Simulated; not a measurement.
# From PBE to G0W0: GaS/GaS/GaS (GaSe type multilayer), part 2 of 2

Aim: the quasiparticle gap of GaS/GaS/GaS (GaSe type multilayer), starting from PBE.

PBE, then G0W0 on it, plane waves, PAW. Known limits of the many-body steps: not at the basis limit; coarse mesh for a sheet; no spin-orbit coupling.

So far. Step 2 (The PBE band structure): The gap is indirect, with the least direct gap 0.11 eV higher.

### 3. The quasiparticle correction

Now the one-shot GW correction: screening in the RPA, then the self-energy of the levels asked for. This step takes PAW set soft_1 files.

This step: G0W0 on PBE, plane waves, PAW; PAW set soft_1.

Contents of input.yaml:

```yaml
crystal:
  lattice:
    - [3.5928531271, 0.0, 0.0]
    - [-1.7964265635, 3.1115020801, 0.0]
    - [0.0, 0.0, 63.4]
  atoms:
    - { symbol: Ga, position: [0.3333333333, 0.6666666667, 0.3974337625] }
    - { symbol: Ga, position: [0.3333333333, 0.6666666667, 0.3587999291] }
    - { symbol: S, position: [0.6666666667, 0.3333333333, 0.4145756687] }
    - { symbol: S, position: [0.6666666667, 0.3333333333, 0.3415912293] }
    - { symbol: Ga, position: [0.6666666667, 0.3333333333, 0.5193081373] }
    - { symbol: Ga, position: [0.6666666667, 0.3333333333, 0.4806918627] }
    - { symbol: S, position: [0.3333333333, 0.6666666667, 0.5364400293] }
    - { symbol: S, position: [0.3333333333, 0.6666666667, 0.4635599707] }
    - { symbol: Ga, position: [0.3333333333, 0.6666666667, 0.6412000709] }
    - { symbol: Ga, position: [0.3333333333, 0.6666666667, 0.6025662375] }
    - { symbol: S, position: [0.6666666667, 0.3333333333, 0.6584087707] }
    - { symbol: S, position: [0.6666666667, 0.3333333333, 0.5854243313] }
  periodic: [true, true, false]
kpoints:
  mp_grid: { grid: [6, 6, 1] }
hamiltonian:
  xc: pbe
  pseudopotentials: { kind: paw, paw: { folder: soft_1 } }
scf:
  occupations: { method: fixed }
  convergence: { dr2_threshold: 1.0e-10 }
gw:
  n_empty_bands: 942
  ecut_chi: 70.0
  qp_bands: [v4, c4]
  qp_kpoints: band_edges
  screening: { model: contour_deformation }
```

Launch:

```console
$ dft run input.yaml --threads 3 --pin off --max-ram 92160MiB --backend cuda --events-out ev --progress --plain --runs-dir out --devices 1 --max-vram 13GiB
```

Numbers of over 12 decimals in the logs are rounded to 6 here.

The program printed:

```text
GPUs: using 1 of 1 available (devices: 1).
[...]
GPU FFT provider: cuFFT
GPU libraries: cuBLAS 13.8.2, cuFFT 12.4.0, cuSOLVER 12.3.4
Crystal: 12 atoms, lattice volume = 708.759 Å³
Basis set: ecut = 420 eV, 13639 PW (Γ)
Bands: 69, of which v1, the nominal top of the filled ones, is band 57 counted from 1 (56 counted from 0)
Symmetry: 12 space group operations
[...]
k-points: 7 of 36 (time reversal used)
[...]
GPU buffer pool allocated for 270000 grid points (all kernels)
[...]
SCF iter   1: F=—  HF=-28119.567053 eV  |F-HF|=—  |Δ(HF+E_count)|=         —  Δρ=2.65e-2  dr2=5.64e0  ethr=3.10e-3  ⟨swp⟩=6.7  Hψ=2147  notcnv=0  defer=61
[...]
SCF iter  14: F=-28118.275029 eV  HF=-28118.275029 eV  |F-HF|=2.40e-10  |Δ(HF+E_count)|=  1.93e-10  Δρ=4.15e-8  dr2=3.09e-11  ethr=1.00e-12  ⟨swp⟩=21.1  Hψ=3028  notcnv=0
SCF 1 converged in 14 iterations: F = -28118.275029 eV  dr2 = 3.09e-11
[...]
NSCF: frozen V_eff on 7 k-points
the band table was solved once the SCF had ended and its energy, with any forces and stress, was formed, with the checks that follow a solve (2462 applications of the Hamiltonian). They found nothing against the state; the energy, forces and stress were not computed again (output.eigenvalues in the input reference)
[...]
WARN: eigensolver did not converge (k=0): 2 band(s) unlocked after 6 eigensolves, warm-restarted (20 sweeps on the last) at ethr=1.56e-11 eV (storage-precision floor; scheduled 1.00e-12 eV) (lowest unlocked band 1001, counted from 0; max residual 1.96e-4 eV among the unlocked bands, 1.96e-4 eV over every band; other slots of this pass that fall short are told together in one closing line; warning suppressed until the next SCF loop or pass starts)
G₀W₀ screening: q 1/7
[... further progress lines ...]
SCF converged after 14 iterations
Free energy (F): -28118.275029 eV
[...]
Internal energy: -28118.275029 eV  (E = F + TS)
E sigma→0 (E₀):  -28118.275029 eV
Fermi energy:    -5.804598 eV
[...]
--- Band table (eV; the first three rows and the last of 7) ---
  k-point 0: bands = [... 53 lower, -6.9840, -6.8042, -6.3229, -5.8046, -3.8299, -3.5711, -3.3242, -2.7075, ... 8 higher]
  k-point 1: bands = [... 53 lower, -7.3232, -6.5076, -6.2005, -5.9017, -2.7924, -2.7145, -2.6177, -2.4574, ... 8 higher]
  k-point 2: bands = [... 53 lower, -7.8914, -6.7537, -6.7049, -6.6815, -3.6881, -3.5070, -3.3085, -3.2010, ... 8 higher]
  k-point 6: bands = [... 53 lower, -7.8557, -7.5840, -7.4988, -7.4730, -3.7307, -3.5466, -3.3598, -2.4108, ... 8 higher]
  ° read free of the cell's end (the report's vacuum.weakly_bound_levels)
--- G₀W₀: contour deformation, 6 samples at zero and on the imaginary axis and 2 off it, 36 q-points, 942 empty bands' worth ---
  eigenvalues of the whole cell's RPA ε∞ on this k-mesh (on a slab, of 1 + 4πα/V) = 1.2929, 3.1429, 3.1429; static W/v taken at q = 0 is 0.410286
  band pass: the eigensolver left bands unlocked in 1 slot; of largest residual, k=0: 1 band unlocked, the lowest band 1002 (counted from 1), max residual 1.02e-4 eV over all its bands; `*` marks the rows of those k-points, and any row can be off: every row's sums read bands of every k-point
  gw.qp_kpoints: band_edges: 7 of 7 stored k-points solved, in 1 pass; an edge of the gap read off the rows below is read off those points alone
    ik  band        ε_KS         Σx   Σc(E_QP)       V_xc       Z   E_QP_lin       E_QP  E_QP is
     0    54     -6.9840   -19.2161     2.1124   -16.5629  0.7566    -7.5293    -7.5248  root *
     0    55     -6.8042   -16.3288     1.7835   -13.8675  0.7576    -7.4906    -7.4819  root *
     0    56     -6.3229   -16.5901     1.6023   -14.3722  0.7610    -6.9444    -6.9385  root *
     0    57     -5.8046   -17.0590     1.4717   -15.1047  0.7651    -6.2900    -6.2871  root *
     0    58     -3.8299   -10.3998    -3.5226   -14.6147  0.7876    -3.1321    -3.1377  root *
     0    59     -3.5711   -10.4637    -3.5269   -14.7490  0.7829    -2.8052    -2.8127  root *
     0    60     -3.3242   -10.5440    -3.6717   -14.9958  0.7806    -2.5360    -2.5442  root *
     0    61     -2.7075    -8.5931    -3.9377   -13.2229  0.7896    -2.0085    -2.0155  root *
     1    54     -7.3232   -18.9985     2.1976   -16.2311  0.7547    -7.8982    -7.8929  root
     1    55     -6.5076   -16.5588     1.7230   -14.1886  0.7614    -7.1615    -7.1548  root
     1    56     -6.2005   -16.9082     1.6554   -14.6440  0.7615    -6.8150    -6.8095  root
     1    57     -5.9017   -17.2942     1.6002   -15.1625  0.7640    -6.4369    -6.4332  root
     1    58     -2.7924   -10.6957    -3.7654   -15.2822  0.7756    -1.9611    -1.9713  root
     1    59     -2.7145   -10.4811    -3.7708   -15.0932  0.7740    -1.8618    -1.8732  root
     1    60     -2.6177   -10.4371    -3.8444   -15.1254  0.7737    -1.7624    -1.7739  root
     1    61     -2.4574    -7.7865    -3.9052   -12.3034  0.7850    -1.8396    -1.8457  root
     2    54     -7.8914   -18.7308     2.3683   -15.7462  0.7497    -8.5147    -8.5076  root
     2    55     -6.7537   -16.6321     1.7334   -14.2809  0.7608    -7.3776    -7.3715  root
     2    56     -6.7049   -16.7135     1.7141   -14.3616  0.7595    -7.3493    -7.3426  root
     2    57     -6.6815   -16.7660     1.7148   -14.4280  0.7613    -7.3108    -7.3047  root
     2    58     -3.6881    -7.5842    -3.5024   -11.4904  0.7933    -3.2822    -3.2843  root
     2    59     -3.5070    -7.7953    -3.5039   -11.7573  0.7893    -3.0462    -3.0490  root
     2    60     -3.3085    -8.0750    -3.5637   -12.1173  0.7867    -2.8267    -2.8298  root
     2    61     -3.2010    -9.5772    -3.6711   -14.0023  0.7826    -2.4392    -2.4470  root
     3    54     -7.9556   -17.7815     2.6356   -14.5198  0.7323    -8.5914    -8.5816  root
     3    55     -7.6787   -15.8579     1.8951   -13.2532  0.7540    -8.3988    -8.3884  root
     3    56     -7.4752   -16.0415     1.8145   -13.5237  0.7557    -8.1883    -8.1785  root
     3    57     -7.2975   -16.1783     1.7567   -13.7584  0.7602    -7.9680    -7.9606  root
     3    58     -3.9276    -8.1714    -3.3442   -11.8700  0.7913    -3.5718    -3.5733  root
     3    59     -3.8014    -8.6665    -3.4330   -12.6263  0.7898    -3.2713    -3.2747  root
     3    60     -3.6870    -8.9588    -3.4460   -12.9806  0.7861    -3.1070    -3.1113  root
     3    61     -3.6054    -8.5655    -3.4581   -12.5029  0.7878    -3.1233    -3.1262  root
     4    54     -8.0022   -18.0627     2.6255   -14.7901  0.7327    -8.6585    -8.6493  root
     4    55     -6.4856   -16.8182     1.6970   -14.5035  0.7624    -7.1091    -7.1033  root
     4    56     -6.4084   -16.9887     1.7008   -14.6707  0.7605    -7.0315    -7.0256  root
     4    57     -6.3597   -17.1023     1.7156   -14.8023  0.7618    -6.9492    -6.9442  root
     4    58     -2.6072    -8.1103    -3.6865   -12.2967  0.7816    -2.1034    -2.1073  root
     4    59     -2.5207    -8.3095    -3.6906   -12.5495  0.7781    -1.9663    -1.9714  root
     4    60     -2.4327    -8.4846    -3.7328   -12.7655  0.7768    -1.8794    -1.8847  root
     4    61     -2.3581   -10.6469    -3.9032   -15.4507  0.7683    -1.4432    -1.4575  root
     5    54     -7.8002   -18.0742     2.6288   -14.8198  0.7346    -8.4349    -8.4258  root
     5    55     -7.3686   -16.2438     1.8583   -13.7053  0.7571    -8.0578    -8.0488  root
     5    56     -7.1940   -16.3763     1.7776   -13.9193  0.7580    -7.8817    -7.8733  root
     5    57     -7.0403   -16.5124     1.7318   -14.1402  0.7618    -7.6875    -7.6807  root
     5    58     -3.2322    -8.2243    -3.4278   -12.0298  0.7846    -2.8526    -2.8545  root
     5    59     -3.1731    -8.2676    -3.4104   -12.0913  0.7820    -2.7573    -2.7598  root
     5    60     -3.1391    -8.2461    -3.4332   -12.0749  0.7828    -2.7414    -2.7436  root
     5    61     -2.8434    -9.8530    -3.7125   -14.3569  0.7790    -2.0429    -2.0521  root
     6    54     -7.8557   -18.0061     2.6714   -14.6641  0.7293    -8.5378    -8.5263  root
     6    55     -7.5840   -16.0037     1.7380   -13.5577  0.7613    -8.3010    -8.2920  root
     6    56     -7.4988   -16.5466     1.8922   -13.9825  0.7575    -8.1789    -8.1707  root
     6    57     -7.4730   -16.6290     1.9122   -14.0665  0.7590    -8.1307    -8.1234  root
     6    58     -3.7307    -7.0930    -3.3364   -10.7194  0.7921    -3.4397    -3.4407  root
     6    59     -3.5466    -7.3211    -3.3506   -11.0087  0.7879    -3.2080    -3.2095  root
     6    60     -3.3598    -7.6111    -3.4186   -11.3723  0.7859    -3.0155    -3.0171  root
     6    61     -2.4108    -9.8635    -3.8543   -14.5706  0.7739    -1.5458    -1.5581  root
```

Run time: 96 s. Hardware: 1 × NVIDIA H100 80GB HBM3 (shared by 6 runs) with 3 threads of AMD EPYC 7R13 (Zen 3), shared host; peak memory 4.1 GiB; 2.5 min of CPU time.

This step gave:

```
bands summed                                 : 999
plane waves in the screening matrix          : 1029
q-points in the mesh                         : 36
G0W0 gap on the mesh                         : 2.714 eV
k of the valence top                         : 0, 0, 0
k of the conduction bottom                   : 0, -0.5, 0
starting gap on the mesh                     : 1.877 eV
Z at the valence top                         : 0.7651
Z at the conduction bottom                   : 0.7913
least direct G0W0 gap on the computed points : 3.149 eV
```

The gap on the mesh goes from 1.88 eV to 2.71 eV, a correction of +0.84 eV. Between the two edge states, bare exchange in place of the xc potential would open the gap by 5.65 eV, and correlation takes back 4.82 eV.

Limits: finite bands, cutoff and mesh; coarse mesh for a sheet; no spin-orbit coupling. v1 is the top filled band, c1 the lowest empty one. Levels before and after the correction, in eV, zero at the valence-band top of each column:

```tsv
	conduction bottom	valence top
Kohn-Sham	1.88	0.00
G0W0	2.71	0.00
```

```tsv
	level	occupation	energy (eV)
Kohn-Sham	Γ v3	2	-1.000
Kohn-Sham	Γ v2	2	-0.518
Kohn-Sham	Γ v1	2	0.000
Kohn-Sham	Γ c1	0	1.975
Kohn-Sham	Γ c2	0	2.233
Kohn-Sham	Γ c3	0	2.480
Kohn-Sham	(0 -0.5 0) v3	2	-1.874
Kohn-Sham	(0 -0.5 0) v2	2	-1.671
Kohn-Sham	(0 -0.5 0) v1	2	-1.493
Kohn-Sham	(0 -0.5 0) c1	0	1.877
Kohn-Sham	(0 -0.5 0) c2	0	2.003
Kohn-Sham	(0 -0.5 0) c3	0	2.118
G0W0	Γ v3	2	-1.195
G0W0	Γ v2	2	-0.651
G0W0	Γ v1	2	0.000
G0W0	Γ c1	0	3.149
G0W0	Γ c2	0	3.474
G0W0	Γ c3	0	3.743
G0W0	(0 -0.5 0) v3	2	-2.101
G0W0	(0 -0.5 0) v2	2	-1.891
G0W0	(0 -0.5 0) v1	2	-1.673
G0W0	(0 -0.5 0) c1	0	2.714
G0W0	(0 -0.5 0) c2	0	3.012
G0W0	(0 -0.5 0) c3	0	3.176
```

The parts of the quasiparticle energy at the two band edges (eV; QP = start + Σx + Σc − Vxc):

```tsv
run	edge	start	Σx	Σc	Vxc	Z	QP
G0W0	valence top	-5.80	-17.06	1.47	-15.10	0.77	-6.29
G0W0	conduction bottom	-3.93	-8.17	-3.34	-11.87	0.79	-3.57
```

The mesh misses an edge: the PBE gap is 1.88 eV on it and 1.87 eV over path and its own mesh together. Taking the shift of +0.84 eV as rigid gives 2.71 eV for the zone.

### 4. What spin-orbit coupling does to the gap

Spin-orbit coupling can split or shift the edges; a non-collinear run measures by how much.

This step: DFT, PBE with spin-orbit coupling, plane waves, PAW; PAW set soft_1.

input.yaml, as its differences from that of step 3:

```diff
@@ -21,13 +21,19 @@
   mp_grid: { grid: [6, 6, 1] }
+  band_path:
+    path:
+      - [0.0, 0.0, 0.0]
+      - [0.5, 0.0, 0.0]
+      - [0.3333333333, 0.3333333333, 0.0]
+      - [0.0333333333, 0.0333333333, 0.0]
+    npoints: 1
 hamiltonian:
   xc: pbe
-  pseudopotentials: { kind: paw, paw: { folder: soft_1 } }
+  pseudopotentials: { kind: paw_fr, paw: { folder: soft_1 } }
 scf:
   occupations: { method: fixed }
-  convergence: { dr2_threshold: 1.0e-10 }
-gw:
-  n_empty_bands: 942
-  ecut_chi: 70.0
-  qp_bands: [v4, c4]
-  qp_kpoints: band_edges
-  screening: { model: contour_deformation }
+  n_extra_bands: 16
+magnetization:
+  noncollinear: true
+  spin_orbit: true
+output:
+  eigenvalues: true
```

The program printed:

```text
[...]
GPUs: using 1 of 1 available (devices: 1).
[...]
non-collinear run that drives no moment, with spin-orbit: no starting moment large enough to seed its density (crystal.atoms[].spin), no starting occupations that ask for one, no magnetisation constraint and no magnetic field, so the semilocal B_xc is pinned to zero
[...]
GPU FFT provider: cuFFT
GPU libraries: cuBLAS 13.8.2, cuFFT 12.4.0, cuSOLVER 12.3.4
Crystal: 12 atoms, lattice volume = 708.759 Å³
Basis set: ecut = 420 eV, 13639 PW (Γ)
Bands: 130, of which v1, the nominal top of the filled ones, is band 114 counted from 1 (113 counted from 0)
Symmetry: 12 space group operations + 12 with time reversal
[...]
k-points: 7 of 36 (time reversal used)
Projection manifold: j_resolved (fully-relativistic pseudo-atomic orbitals)
[...]
GPU buffer pool allocated for 270000 grid points (all kernels)
[...]
SCF iter   1: F=—  HF=-28120.068795 eV  |F-HF|=—  |Δ(HF+E_count)|=         —  Δρ=2.65e-2  dr2=5.59e0  dr2_m=0.00e0 (ungated)  ethr=3.10e-3  |M|=0.00e0 ∫|m|=0.00e0 μB  |m|>n=0.0e0 m-floor=0.0e0 τ_xc=0.0e0  β_m=0.30  ⟨swp⟩=6.7  Hψ=4892  notcnv=0  defer=74
[...]
spin=Noncollinear: Resta preconditioning applied to the charge; magnetization (m_x, m_y, m_z) channels mix plain (no charge-response kernel on spin).
[...]
concurrent solve slots: 2 of 3 are kept, ahead of what memory takes: no pass of the eigensolver takes more rounds on 2
[...]
SCF converged after 11 iterations
Magnetization: |M| = 0.0000 μB,  M = (+0.0000, +0.0000, +0.0000) μB
Absolute magnetization: 0.0000 μB (∫|m|)
  site 0: m = (+0.0000, +0.0000, +0.0000) μB, |m| = 0.0000 μB  (R = 0.97 Å)
  site 1: m = (+0.0000, +0.0000, +0.0000) μB, |m| = 0.0000 μB  (R = 0.97 Å)
  site 2: m = (+0.0000, +0.0000, +0.0000) μB, |m| = 0.0000 μB  (R = 0.97 Å)
  site 3: m = (+0.0000, +0.0000, +0.0000) μB, |m| = 0.0000 μB  (R = 0.97 Å)
  site 4: m = (+0.0000, +0.0000, +0.0000) μB, |m| = 0.0000 μB  (R = 0.97 Å)
  site 5: m = (+0.0000, +0.0000, +0.0000) μB, |m| = 0.0000 μB  (R = 0.97 Å)
  site 6: m = (+0.0000, +0.0000, +0.0000) μB, |m| = 0.0000 μB  (R = 0.97 Å)
  site 7: m = (+0.0000, +0.0000, +0.0000) μB, |m| = 0.0000 μB  (R = 0.97 Å)
  site 8: m = (+0.0000, +0.0000, +0.0000) μB, |m| = 0.0000 μB  (R = 0.97 Å)
  site 9: m = (+0.0000, +0.0000, +0.0000) μB, |m| = 0.0000 μB  (R = 0.97 Å)
  site 10: m = (+0.0000, +0.0000, +0.0000) μB, |m| = 0.0000 μB  (R = 0.97 Å)
  site 11: m = (+0.0000, +0.0000, +0.0000) μB, |m| = 0.0000 μB  (R = 0.97 Å)
Free energy (F): -28118.788233 eV
[...]
Internal energy: -28118.788233 eV  (E = F + TS)
E sigma→0 (E₀):  -28118.788233 eV
Fermi energy:    -5.802400 eV
[...]
--- Band table (eV; the first three rows and the last of 7) ---
  k-point 0: bands = [... 110 lower, -6.3197, -6.3197, -5.8024, -5.8024, -3.8293, -3.8293, -3.5706, -3.5706, ... 12 higher]
  k-point 1: bands = [... 110 lower, -6.1994, -6.1994, -5.9007, -5.9007, -2.7919, -2.7919, -2.7141, -2.7141, ... 12 higher]
  k-point 2: bands = [... 110 lower, -6.7040, -6.7040, -6.6807, -6.6807, -3.6879, -3.6879, -3.5069, -3.5069, ... 12 higher]
  k-point 6: bands = [... 110 lower, -7.5086, -7.4891, -7.4831, -7.4631, -3.7311, -3.7295, -3.5559, -3.5358, ... 12 higher]
```

Run time: 8.4 s. Hardware: 1 × NVIDIA H100 80GB HBM3 (shared by 6 runs) with 3 threads; peak memory 1.3 GiB.

Numbers from this step:

```
gap                             : 1.867 eV
valence top at                  : k = (0.033, 0.033, 0.000)
conduction bottom at            : M
least direct gap                : 1.973 eV
cell height                     : 63.4 Å
thickness between outer atoms   : 20.09 Å
ionisation potential (top face) : 5.794 eV
electron affinity (top face)    : 3.927 eV
```

The gap is that of PBE.

With spin-orbit coupling the PBE gap goes from 1.869 eV to 1.867 eV, a change of −0.001 eV, read at the same corners and edge points and on the mesh. Added to the G0W0 gap, 2.705 eV (2.714 eV on the mesh, less 0.008 eV for edges off it), it gives 2.704 eV.

### 5. Results

| Quantity | Value |
| --- | --- |
| PBE gap | 1.87 eV, indirect |
| G0W0 gap on the mesh | 2.71 eV, from k = Γ to k = (0.000, -0.500, 0.000) |
| G0W0 gap over the zone (rigid shift) | 2.71 eV |
| with the spin-orbit change | 2.70 eV |
| GW settings | 6×6×1 mesh, 942 empty bands, screening to 70 eV, PAW set soft_1 files |
| known limits | not at the basis limit; coarse mesh for a sheet |

The correction moves the gap on the mesh from 1.88 eV to 2.71 eV (+0.84 eV): the valence edge shifts by −0.48 eV and the conduction edge by +0.35 eV on the run's own scale; in a sheet such absolute shifts are far from their band limit. Z is 0.77 and 0.79 at the edges, as usual for well-defined quasiparticles. The GW step took 96 s, about 9.2 times the 10 s of the PBE step. The run is at finite bands, cutoff and mesh; with a second rung (433 bands and 38 eV gave 2.57 eV, 999 bands and 70 eV 2.71 eV), a line in one over the bands estimates the limit at 2.82 eV on this mesh. The mesh in the plane is coarse for a sheet; gap and any exciton binding can still move on denser ones.

[Paths, hosts, dates, memory and timing lines, banners, echoed tables and standing remarks are left out of the program output.]

[Logs are printed without paths, hosts, clocks, repeated set-up lines and the standing remarks that a program may print on its own settings, such as how far it seeks lower states.]

[Runs of the session that timed out or met a known fault of the program may be left out.]

[Cells called generated may have been cut or substituted from an entry of the Crystallography Open Database or the Materials Project.]

[Hosts, paths, dates, database ids (printed as entryN), source tags and the programs' standing remarks are cut or masked in the printed files.]
